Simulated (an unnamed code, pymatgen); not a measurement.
**MoH2: calculated diffraction lines**

Space group Fm-3m (no. 225), a = 4.3961 Å.

| site | atom | x | y | z |
| --- | --- | --- | --- | --- |
| 4a | Mo | 0 | 0 | 0 |
| 8c | H | 1/4 | 3/4 | 3/4 |

A made-up structure: cell and coordinates come from a r2SCAN relaxation of a made-up starting structure.

Predict the lines for Co Kα (mean) X-rays, λ = 1.79026 Å, 10° to 80° (lines of intensity 1 or more), with no thermal factor.

```tsv
2θ (°)	d (Å)	I	hkl
41.303	2.5381	100.0	111
48.063	2.1980	45.8	200
70.329	1.5543	32.0	220
```

The strongest lines are 111 at 41.30°, 200 at 48.06° and 220 at 70.33°. These are simulated lines (pymatgen; kinematic powder X-ray diffraction, neutral independent atoms without anomalous dispersion, Lorentz-polarisation factor of an unpolarised beam without monochromator).

Intensity goes as |F|² × multiplicity × Lorentz-polarisation factor, with F = Σ f exp(−B s²) × Σ exp 2πi(hx + ky + lz) over the elements, s = sin θ/λ (f in electrons):

| hkl | s (Å⁻¹) | Mo: f·T × phase sum | H: f·T × phase sum | abs F | m | LP | I |
| --- | --- | --- | --- | --- | --- | --- | --- |
| 111 | 0.197 | 33.37 × (4.00) | 0.49 × (0.00) | 133.5 | 8 | 13.4 | 100.0 |
| 200 | 0.227 | 31.76 × (4.00) | 0.41 × (-8.00) | 123.8 | 6 | 9.6 | 45.8 |
| 220 | 0.322 | 27.44 × (4.00) | 0.22 × (8.00) | 111.5 | 12 | 4.1 | 32.0 |

For 111, |F| is 97 % of what all atoms in phase would give; for 220 it is 100 %.

Predict the lines for neutrons of λ = 1 Å, 1° to 90° (lines of intensity 0.5 or more), with no thermal factor.

```csv
2θ (°),d (Å),I,hkl
22.723,2.5381,39.5,111
26.297,2.1980,100.0,200
44.324,1.3255,34.2,311
46.407,1.2690,47.1,222
59.441,1.0085,21.1,331
61.148,0.9830,90.5,420
72.456,0.8460,21.4,"511, 333"
84.580,0.7431,26.9,531
86.067,0.7327,74.0,"442, 600"
```

The strongest lines are 200 at 26.30°, 420 at 61.15° and 442+600 at 86.07°. These are simulated lines (pymatgen; kinematic powder neutron diffraction, constant wavelength, bound coherent scattering lengths of natural elements, Lorentz factor 1/(sin² θ cos θ), nuclear scattering alone).

Scattering powers: Mo Z = 42, b = 6.715 fm and H Z = 1, b = -3.739 fm. H scatters neutrons with a negative length.

Natural hydrogen adds a large incoherent background, which is why such samples are usually deuterated.

Run times and hardware (MoH2), all on 4 threads of Arm Neoverse V2, shared host:

| program | run | level | atoms | k-mesh | cutoff | wall time |
| --- | --- | --- | --- | --- | --- | --- |
| pymatgen | X-ray powder pattern | – | – | – | – | 1.3 s |
| pymatgen | neutron powder pattern | – | – | – | – | 1.4 s |
| unnamed code | cell relaxation | r2SCAN | 3 | 10×10×10 | 500 eV | 2.5 s |

[Logs are printed without paths, hosts, clocks, repeated set-up lines and the standing remarks that a program may print on its own settings, such as how far it seeks lower states.]

[A formula made up here can match a known compound.]
